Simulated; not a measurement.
## Se on Ta(110): change of the work function

Wanted: Δφ(θ) for Se/Ta(110), starting from the shortbridge site.

Method: plane-wave DFT, PBE, built-in PAW, in the first sound run; inputs show where later runs differ.

**1. The starting structure**

The cell holds 4 atoms: 4 Ta. Cell: a = 2.867 Å, b = 2.867 Å, c = 25.022 Å, α = 90.0°, β = 90.0°, γ = 70.5°. Vacuum lies along c.

**2. The clean slab**

The bare slab comes first, as the zero from which every change is counted. The two lowest layers are held at bulk places and the upper ones relax. The dipole correction removes the false field that a one-sided slab makes across the periodic vacuum, so each face gets a flat vacuum level of its own.

The input, input.yaml:

```yaml
crystal:
  lattice:
    - [2.3405234457, -1.655, 0.0]
    - [2.3405234457, 1.655, 0.0]
    - [0.0, 0.0, 25.0215703372]
  atoms:
    - { symbol: Ta, position: [0.0, 0.0, 0.3596896549] }
    - { symbol: Ta, position: [0.5, 0.5, 0.453229885] }
    - { symbol: Ta, position: [0.0, 0.0, 0.546770115] }
    - { symbol: Ta, position: [0.5, 0.5, 0.6403103451] }
kpoints:
  mp_grid: { grid: [11, 11, 1] }
hamiltonian:
  xc: pbe
scf:
  occupations: { method: fermi_dirac, width: 0.1 }
  convergence: { dr2_threshold: 1.0e-08 }
efield:
  axis: 3
  dipole_correction: true
  ramp_position: 0.97
  ramp_width: 0.06
relax:
  f_tol: 0.02
  max_steps: 60
  constraints: [{ sites: [0, 1] }]
output:
  write_potential: true
  write_density: true
  volumetric_format: npy
```

On the command line:

```sh
$ dft run input.yaml --threads 4 --pin off --max-ram 12288MiB --backend cpu --events-out ev --progress --plain --runs-dir out
```

Numbers of over 12 decimals in the logs are rounded to 6 here.

Log:

```text
Engine: dft, aarch64-unknown-linux-gnu
Pseudopotentials: kind: paw
Pseudopotential: Ta, paw, valence charge 13, recommended cutoff 420 eV (normal), Ta.paw
Functional definition: PBE
  parameter kappa = 0.804
  parameter beta = 0.066725
  exchange = pbe_x(kappa = kappa, mu = beta*pi^2/3)
  correlation = pbe_c(beta = beta)
Crystal: 4 atoms, lattice volume = 193.845 Å³
Basis set: ecut = 420 eV, 3793 PW (Γ), exchange–correlation on 40×40×360 points (8 copies of the dense FFT grid, shifted against one another)
Bands: 32, of which v1, the nominal top of the filled ones, is band 26 counted from 1 (25 counted from 0)
Symmetry: 4 space group operations
k-points: 36 of 121
Non-local potential: Ta, projectors of the file, l = 0: 3, l = 1: 2, l = 2: 2, l = 3: 1
PAW form: soft (Blöchl's): semilocal exchange-correlation on the pseudo side does not see the compensation charge
PAW one-centre angular grid: Ta, 590 points (default); XC on 64 Gauss nodes
Initial density: superposition of atomic densities (neutral atoms: chi_scale 0, normalization atom), corrected by the library's trained network
Initial wavefunctions: pseudopotential atomic-orbital guess
Functional: x = pbe(κ = 0.804, μ = 0.219515), c = pbe(β = 0.066725)
SCF iter   1: F=—  HF=-39726.816541 eV  |F-HF|=—  |Δ(HF+E_count)|=         —  Δρ=5.74e-3  dr2=1.29e0  ethr=1.77e-3  p=0.000 e·Å  D=2.87e-15 V/Å  ΔV_dip=-0.00 eV  dr2_dipole=4.39e-7  V_vac-E_F(+/−)=4.99/4.99 eV  ⟨swp⟩=7.2  Hψ=5576  notcnv=0
efield: sawtooth ramp at fractional position 0.9700 (set: `efield.ramp_position`, or a place that a band, a saddle search or an elastic batch's reference lends), width 0.0600; the density the first Hamiltonian is built on has a dipole p = 0.000 e·Å; the dipole correction subtracts the counter field D = 2.87e-15 V/Å, which shifts the + side's vacuum level by -0.00 eV against the − side's; the planar-averaged density in the ramp window peaks in size at 1.7e-5 e/Å³
preconditioner: auto → LDOS  [metal: Δε(μ)=0.046 eV  Ē_g=3.857 eV  σ=0.100 eV  W_gap=0.12  n_scr=16 (ndim 8)  ℏωp=11.9 eV  f_vac=0.544  D(μ)=5.13/eV (n_scr^D=16)  β→1.0]
SCF iter   2: F=—  HF=-39726.773630 eV  |F-HF|=—  |Δ(HF+E_count)|=   4.29e-2  Δρ=1.67e-3  dr2=2.11e-2  ethr=1.77e-3  p=0.000 e·Å  D=8.43e-6 V/Å  ΔV_dip=-0.00 eV  dr2_dipole=7.31e-7  V_vac-E_F(+/−)=4.81/4.81 eV  ⟨swp⟩=1.6  Hψ=1466  notcnv=0
SCF iter   3: F=—  HF=-39726.774083 eV  |F-HF|=—  |Δ(HF+E_count)|=   4.53e-4  Δρ=4.43e-4  dr2=2.61e-3  ethr=4.06e-5  p=-0.000 e·Å  D=-7.82e-7 V/Å  ΔV_dip=0.00 eV  dr2_dipole=1.41e-8  V_vac-E_F(+/−)=4.83/4.83 eV  ⟨swp⟩=2.1  Hψ=1567  notcnv=0
SCF iter   4: F=—  HF=-39726.774095 eV  |F-HF|=—  |Δ(HF+E_count)|=   1.19e-5  Δρ=1.28e-4  dr2=3.01e-5  ethr=5.02e-6  p=-0.000 e·Å  D=-7.56e-7 V/Å  ΔV_dip=0.00 eV  dr2_dipole=4.80e-10  V_vac-E_F(+/−)=4.82/4.82 eV  ⟨swp⟩=2.1  Hψ=1523  notcnv=0
SCF iter   5: F=—  HF=-39726.774098 eV  |F-HF|=—  |Δ(HF+E_count)|=   3.08e-6  Δρ=3.69e-5  dr2=2.38e-6  ethr=5.78e-8  p=-0.000 e·Å  D=-7.73e-7 V/Å  ΔV_dip=0.00 eV  dr2_dipole=1.96e-11  V_vac-E_F(+/−)=4.82/4.82 eV  ⟨swp⟩=3.1  Hψ=2302  notcnv=0
SCF iter   6: F=—  HF=-39726.773979 eV  |F-HF|=—  |Δ(HF+E_count)|=   1.19e-4  Δρ=1.37e-5  dr2=8.21e-7  ethr=4.58e-9  p=-0.000 e·Å  D=-2.30e-7 V/Å  ΔV_dip=0.00 eV  dr2_dipole=2.75e-12  V_vac-E_F(+/−)=4.82/4.82 eV  ⟨swp⟩=2.4  Hψ=2082  notcnv=0
SCF iter   7: F=—  HF=-39726.773979 eV  |F-HF|=—  |Δ(HF+E_count)|=   1.32e-7  Δρ=3.01e-6  dr2=2.00e-8  ethr=1.58e-9  p=-0.000 e·Å  D=-1.70e-7 V/Å  ΔV_dip=0.00 eV  dr2_dipole=8.98e-13  V_vac-E_F(+/−)=4.82/4.82 eV  ⟨swp⟩=2.3  Hψ=1940  notcnv=0
SCF iter   8: F=-39726.773979 eV  HF=-39726.773979 eV  |F-HF|=6.36e-9  |Δ(HF+E_count)|=   5.46e-8  Δρ=8.65e-7  dr2=2.50e-9  ethr=1.92e-11  p=-0.000 e·Å  D=-6.89e-8 V/Å  ΔV_dip=0.00 eV  dr2_dipole=8.68e-14  V_vac-E_F(+/−)=4.82/4.82 eV  ⟨swp⟩=10.8  Hψ=8617  notcnv=0
SCF 1 converged in 8 iterations: F = -39726.773979 eV  dr2 = 2.50e-9
  greatest PAW one-centre occupation: 0.999 electrons in one spin orbital (limit 2), on the Ta atom at site 3 (counted from 0), in its partial waves of l = 0
relax step   1: F+E_penalty+E_count = -39726.77397877 eV  Δ(F+E_penalty+E_count) = +0.000e0 eV  max|allowed force component| = 4.103e-1 eV/Å  Δτ_max = 0.0000 Å  (8 SCF iters, accepted)
Initial density: handed on by an earlier stage of this run
Initial wavefunctions: those handed on with the density
iter 1 solved again at ethr=2.45e-3 eV; its pass at ethr=3.10e-3 eV (dr2=1.27e0 eV) is discarded
SCF iter   1: F=—  HF=-39726.851561 eV  |F-HF|=—  |Δ(HF+E_count)|=         —  Δρ=1.00e-2  dr2=1.16e0  ethr=2.45e-3  p=0.000 e·Å  D=9.13e-7 V/Å  ΔV_dip=-0.00 eV  dr2_dipole=9.11e-3  V_vac-E_F(+/−)=4.85/4.85 eV  ⟨swp⟩=1.0  Hψ=4664  notcnv=0
efield: sawtooth ramp at fractional position 0.9700 (set: `efield.ramp_position`, or a place that a band, a saddle search or an elastic batch's reference lends), width 0.0600; the density the first Hamiltonian is built on has a dipole p = 0.000 e·Å; the dipole correction subtracts the counter field D = 9.13e-7 V/Å, which shifts the + side's vacuum level by -0.00 eV against the − side's; the planar-averaged density in the ramp window peaks in size at 9.5e-6 e/Å³
preconditioner: auto → LDOS  [metal: Δε(μ)=0.019 eV  Ē_g=3.964 eV  σ=0.100 eV  W_gap=0.05  n_scr=16 (ndim 8)  ℏωp=11.9 eV  f_vac=0.554  D(μ)=4.72/eV (n_scr^D=16)  β→1.0]
SCF iter   2: F=—  HF=-39726.787297 eV  |F-HF|=—  |Δ(HF+E_count)|=   6.43e-2  Δρ=5.89e-3  dr2=3.23e-1  ethr=2.23e-3  p=0.015 e·Å  D=1.39e-2 V/Å  ΔV_dip=-0.35 eV  dr2_dipole=2.01e-4  V_vac-E_F(+/−)=4.47/4.81 eV  ⟨swp⟩=3.0  Hψ=1855  notcnv=0
SCF iter   3: F=—  HF=-39726.754314 eV  |F-HF|=—  |Δ(HF+E_count)|=   3.30e-2  Δρ=1.75e-3  dr2=2.77e-2  ethr=6.20e-4  p=0.007 e·Å  D=6.07e-3 V/Å  ΔV_dip=-0.15 eV  dr2_dipole=7.87e-4  V_vac-E_F(+/−)=4.68/4.83 eV  ⟨swp⟩=3.0  Hψ=2217  notcnv=0
SCF iter   4: F=—  HF=-39726.750418 eV  |F-HF|=—  |Δ(HF+E_count)|=   3.90e-3  Δρ=4.06e-4  dr2=6.06e-4  ethr=5.33e-5  p=0.007 e·Å  D=6.51e-3 V/Å  ΔV_dip=-0.16 eV  dr2_dipole=7.52e-7  V_vac-E_F(+/−)=4.66/4.82 eV  ⟨swp⟩=2.8  Hψ=1965  notcnv=0
SCF iter   5: F=—  HF=-39726.750615 eV  |F-HF|=—  |Δ(HF+E_count)|=   1.96e-4  Δρ=1.22e-4  dr2=5.70e-5  ethr=1.17e-6  p=0.007 e·Å  D=6.34e-3 V/Å  ΔV_dip=-0.16 eV  dr2_dipole=2.47e-6  V_vac-E_F(+/−)=4.66/4.82 eV  ⟨swp⟩=2.1  Hψ=1658  notcnv=0
SCF iter   6: F=—  HF=-39726.750625 eV  |F-HF|=—  |Δ(HF+E_count)|=   9.98e-6  Δρ=3.78e-5  dr2=1.88e-5  ethr=1.10e-7  p=0.007 e·Å  D=6.09e-3 V/Å  ΔV_dip=-0.15 eV  dr2_dipole=5.48e-6  V_vac-E_F(+/−)=4.67/4.82 eV  ⟨swp⟩=2.3  Hψ=1795  notcnv=0
SCF iter   7: F=—  HF=-39726.750624 eV  |F-HF|=—  |Δ(HF+E_count)|=   5.29e-7  Δρ=1.61e-5  dr2=3.10e-6  ethr=3.61e-8  p=0.006 e·Å  D=6.02e-3 V/Å  ΔV_dip=-0.15 eV  dr2_dipole=1.94e-7  V_vac-E_F(+/−)=4.67/4.82 eV  ⟨swp⟩=1.8  Hψ=1354  notcnv=0
SCF iter   8: F=—  HF=-39726.750503 eV  |F-HF|=—  |Δ(HF+E_count)|=   1.21e-4  Δρ=3.36e-6  dr2=5.29e-8  ethr=5.96e-9  p=0.006 e·Å  D=5.94e-3 V/Å  ΔV_dip=-0.15 eV  dr2_dipole=1.88e-9  V_vac-E_F(+/−)=4.67/4.82 eV  ⟨swp⟩=2.1  Hψ=1393  notcnv=0
SCF iter   9: F=-39726.750503 eV  HF=-39726.750503 eV  |F-HF|=8.24e-9  |Δ(HF+E_count)|=   3.30e-8  Δρ=1.21e-6  dr2=7.33e-9  ethr=1.92e-11  p=0.006 e·Å  D=5.93e-3 V/Å  ΔV_dip=-0.15 eV  dr2_dipole=1.38e-9  V_vac-E_F(+/−)=4.67/4.82 eV  ⟨swp⟩=11.3  Hψ=9180  notcnv=0
SCF 2 converged in 9 iterations: F = -39726.750503 eV  dr2 = 7.33e-9
  greatest PAW one-centre occupation: 1.000 electrons in one spin orbital (limit 2), on the Ta atom at site 3 (counted from 0), in its partial waves of l = 0
relax step   2: F+E_penalty+E_count = -39726.75050280 eV  Δ(F+E_penalty+E_count) = +2.348e-2 eV  max|allowed force component| = 8.002e-1 eV/Å  Δτ_max = 0.1925 Å  (9 SCF iters, rejected (line search))
iter 1 solved again at ethr=8.74e-4 eV; its pass at ethr=3.10e-3 eV (dr2=4.55e-1 eV) is discarded
SCF iter   1: F=—  HF=-39726.828477 eV  |F-HF|=—  |Δ(HF+E_count)|=         —  Δρ=5.81e-3  dr2=4.52e-1  ethr=8.74e-4  p=0.006 e·Å  D=5.93e-3 V/Å  ΔV_dip=-0.15 eV  dr2_dipole=6.56e-3  V_vac-E_F(+/−)=4.65/4.80 eV  ⟨swp⟩=1.4  Hψ=4051  notcnv=0
efield: sawtooth ramp at fractional position 0.9700 (set: `efield.ramp_position`, or a place that a band, a saddle search or an elastic batch's reference lends), width 0.0600; the density the first Hamiltonian is built on has a dipole p = 0.006 e·Å; the dipole correction subtracts the counter field D = 5.93e-3 V/Å, which shifts the + side's vacuum level by -0.15 eV against the − side's; the planar-averaged density in the ramp window peaks in size at 5.6e-6 e/Å³
preconditioner: auto → LDOS  [metal: Δε(μ)=0.009 eV  Ē_g=3.837 eV  σ=0.100 eV  W_gap=0.02  n_scr=16 (ndim 8)  ℏωp=11.9 eV  f_vac=0.547  D(μ)=5.41/eV (n_scr^D=16)  β→1.0]
SCF iter   2: F=—  HF=-39726.801798 eV  |F-HF|=—  |Δ(HF+E_count)|=   2.67e-2  Δρ=3.15e-3  dr2=6.56e-2  ethr=8.70e-4  p=-0.002 e·Å  D=-2.17e-3 V/Å  ΔV_dip=0.05 eV  dr2_dipole=3.34e-3  V_vac-E_F(+/−)=4.88/4.82 eV  ⟨swp⟩=2.8  Hψ=1790  notcnv=0
SCF iter   3: F=—  HF=-39726.794876 eV  |F-HF|=—  |Δ(HF+E_count)|=   6.92e-3  Δρ=1.10e-3  dr2=1.29e-2  ethr=1.26e-4  p=0.002 e·Å  D=2.33e-3 V/Å  ΔV_dip=-0.06 eV  dr2_dipole=1.21e-3  V_vac-E_F(+/−)=4.76/4.82 eV  ⟨swp⟩=2.7  Hψ=2252  notcnv=0
SCF iter   4: F=—  HF=-39726.793422 eV  |F-HF|=—  |Δ(HF+E_count)|=   1.45e-3  Δρ=2.91e-4  dr2=9.55e-4  ethr=2.48e-5  p=0.002 e·Å  D=1.91e-3 V/Å  ΔV_dip=-0.05 eV  dr2_dipole=1.97e-4  V_vac-E_F(+/−)=4.77/4.82 eV  ⟨swp⟩=2.0  Hψ=1522  notcnv=0
SCF iter   5: F=—  HF=-39726.793404 eV  |F-HF|=—  |Δ(HF+E_count)|=   1.77e-5  Δρ=8.61e-5  dr2=4.85e-5  ethr=1.84e-6  p=0.002 e·Å  D=1.92e-3 V/Å  ΔV_dip=-0.05 eV  dr2_dipole=2.48e-6  V_vac-E_F(+/−)=4.77/4.82 eV  ⟨swp⟩=2.1  Hψ=1527  notcnv=0
SCF iter   6: F=—  HF=-39726.793388 eV  |F-HF|=—  |Δ(HF+E_count)|=   1.64e-5  Δρ=2.46e-5  dr2=1.70e-6  ethr=9.33e-8  p=0.002 e·Å  D=2.06e-3 V/Å  ΔV_dip=-0.05 eV  dr2_dipole=6.54e-8  V_vac-E_F(+/−)=4.77/4.82 eV  ⟨swp⟩=2.5  Hψ=2015  notcnv=0
SCF iter   7: F=—  HF=-39726.793267 eV  |F-HF|=—  |Δ(HF+E_count)|=   1.20e-4  Δρ=8.43e-6  dr2=2.74e-7  ethr=3.28e-9  p=0.002 e·Å  D=2.11e-3 V/Å  ΔV_dip=-0.05 eV  dr2_dipole=2.10e-8  V_vac-E_F(+/−)=4.77/4.82 eV  ⟨swp⟩=2.7  Hψ=2147  notcnv=0
SCF iter   8: F=—  HF=-39726.793268 eV  |F-HF|=—  |Δ(HF+E_count)|=   1.69e-7  Δρ=2.38e-6  dr2=3.63e-8  ethr=5.27e-10  p=0.002 e·Å  D=2.16e-3 V/Å  ΔV_dip=-0.05 eV  dr2_dipole=9.53e-12  V_vac-E_F(+/−)=4.76/4.82 eV  ⟨swp⟩=2.1  Hψ=1551  notcnv=0
SCF iter   9: F=-39726.793268 eV  HF=-39726.793268 eV  |F-HF|=2.09e-9  |Δ(HF+E_count)|=   2.41e-8  Δρ=8.53e-7  dr2=4.12e-9  ethr=1.92e-11  p=0.002 e·Å  D=2.18e-3 V/Å  ΔV_dip=-0.05 eV  dr2_dipole=3.68e-10  V_vac-E_F(+/−)=4.76/4.82 eV  ⟨swp⟩=10.7  Hψ=8746  notcnv=0
SCF 3 converged in 9 iterations: F = -39726.793268 eV  dr2 = 4.12e-9
relax step   3: F+E_penalty+E_count = -39726.79326767 eV  Δ(F+E_penalty+E_count) = -1.929e-2 eV  max|allowed force component| = 1.481e-2 eV/Å  Δτ_max = 0.0866 Å  (9 SCF iters, accepted)
NSCF: frozen V_eff on 36 k-points
the search or the solves at the SCF's close seem to have found levels that the self-consistency loop had missed (the run counts 1). By its estimate they hold under 1e-12 electrons; where the run keeps them, the occupations were computed again with them
SCF converged after 9 iterations
Free energy (F): -39726.793268 eV
Harris-Foulkes:  -39726.793268 eV  (|F-HF|=2.09e-9)
Internal energy: -39726.619239 eV  (E = F + TS)
E sigma→0 (E₀):  -39726.706253 eV
Entropy (-TS):   -0.174029 eV (-43.507 meV/atom)
Fermi energy:    4.111105 eV
Dipole field:    D = 0.002208 V/Å  (p = 0.002365 e·Å, saw-weighted, corrected)
Work function:   Φ+ = 4.7634 eV   Φ− = 4.8186 eV
Levels:          The Fermi level and band energies are counted from a zero that moves with the ramp; work functions are not
--- Per-component energies (eV) ---
  E_band       = -1175.886430
  E_kinetic    = 1457.869717
  E_local      = -55602.795316  (includes V_loc(G=0)·N_el)
  E_nonlocal   = 59.711656
  E_hartree    = 27085.726388
  E_xc         = -870.120434
  E_vxc        = -811.224902  (∫ρ·V_xc dr)
  E_paw        = -33585.923396  (= ΣΔE_a)
  E_vpaw       = -450.909322  (= ΣTr[D̂ρ^β])
  E_aug_tail   = 0.000571  (compensation charges beyond the density's cutoff)
  E_efield     = 0.000003  (sawtooth field / dipole correction)
  E_vefield    = 0.002354  (∫n·V_field dr)
  E_ewald      = 21728.911572
  E_smearing   = -0.174029  (= −TS)
  E_closure    = -0.000000  (closes the sum)
  Σ components = -39726.793268   (vs F -39726.793268, Δ=0.00e0)
--- Forces (eV/Å), atoms counted from 1 ---
  atom   1  Ta     0.00000000     0.00000000     0.43185865
  atom   2  Ta     0.00000000     0.00000000    -0.43830927
  atom   3  Ta     0.00000000     0.00000000    -0.00836148
  atom   4  Ta     0.00000000     0.00000000     0.01481170
  max |Σ_I F_I| component: 3.93e-7 eV/Å
--- Band table (eV; the first three rows and the last of 36) ---
  k-point 0: bands = [... 22 lower, 3.5810, 3.8003, 3.9062, 4.4734, 4.5172, 4.6568, 5.1217, 5.3437, ... 2 higher]
  k-point 1: bands = [... 22 lower, 3.4820, 3.7735, 3.9079, 4.2246, 4.4284, 4.7556, 5.0015, 5.2219, ... 2 higher]
  k-point 2: bands = [... 22 lower, 3.3103, 3.5831, 3.7412, 3.8835, 4.0548, 4.2846, 5.3467, 5.5402, ... 2 higher]
  k-point 35: bands = [... 22 lower, 2.8106, 3.3602, 3.9139, 5.4541, 5.5909, 6.2755, 6.5731, 6.8718, ... 2 higher]
--- Relaxed structure (3 steps of the walk, 2 accepted, 0 SCFs on fresh bases) ---
  F+E_penalty+E_count = -39726.79326767 eV   max|allowed force component| = 1.481e-2 eV/Å
  atoms:
    - { symbol: Ta, position: [0.0, 0.0, 0.3596896549] }
    - { symbol: Ta, position: [0.5, 0.5, 0.453230] }
    - { symbol: Ta, position: [0.0, 0.0, 0.546963] }
    - { symbol: Ta, position: [0.5, 0.5, 0.636847] }
```

Run time: 16 s. Hardware: 4 threads of Arm Neoverse V1, shared host; peak memory 0.55 GiB.

Step by step:

```csv
step,energy less that of the first step (eV),largest force component (eV/Å)
1,0.0000,0.4103
2,0.0235,0.8002
3,-0.0193,0.0148
```

Relaxation step 2 was tried and not accepted.

Forces are held to the 4 operations that the run works with; a distortion that breaks them can't arise in this run.

The atoms that moved most (Å):

```csv
atom,dx,dy,dz,length
Ta4,0.000,0.000,-0.087,0.087
```

Final coordinates:

```xyz
4
Lattice="2.3405 -1.6550 0.0000 2.3405 1.6550 0.0000 0.0000 0.0000 25.0216" Properties=species:S:1:pos:R:3
Ta    0.0000    0.0000    9.0000
Ta    2.3405    0.0000   11.3405
Ta    0.0000    0.0000   13.6859
Ta    2.3405    0.0000   15.9349
```

This step gave:

| Quantity | Value |
| --- | --- |
| energy at zero smearing | -39726.7063 eV |
| work function, upper face | 4.763 eV |
| work function, lower face | 4.819 eV |
| dipole along the normal | 0.002365 e·Å |
| step between the vacuum levels | -0.05524 eV |

Running mean over 2.341 Å of the planar mean; the ramp of the sawtooth is left out. Table of electron's electrostatic potential energy less the Fermi level by z:

```csv
z (Å),electron's electrostatic potential energy less the Fermi level (eV)
4,4.82
5,4.80
6,4.62
7,2.96
8,-5.20
9,-10.1
10,-10.0
11,-9.98
12,-9.95
13,-9.95
14,-10.3
15,-10.9
16,-10.1
17,-4.59
18,3.16
19,4.60
20,4.75
21,4.76
```

The relaxation took 3 steps and lowered the energy by 0.019 eV; the largest force on the free atoms ends at 0.015 eV/Å.

The work function of the upper face is 4.76 eV.

[end of part 1 of 4]

[Logs are printed without paths, hosts, clocks, repeated set-up lines and the standing remarks that a program may print on its own settings, such as how far it seeks lower states.]

[Hosts, paths, dates, database ids (printed as entryN), source tags and the programs' standing remarks are cut or masked in the printed files.]

[Maps of the electrostatic potential energy from the program leave out the sawtooth potential of an applied field or a dipole correction, so their vacuum need not be flat; planar profiles and work functions include it.]
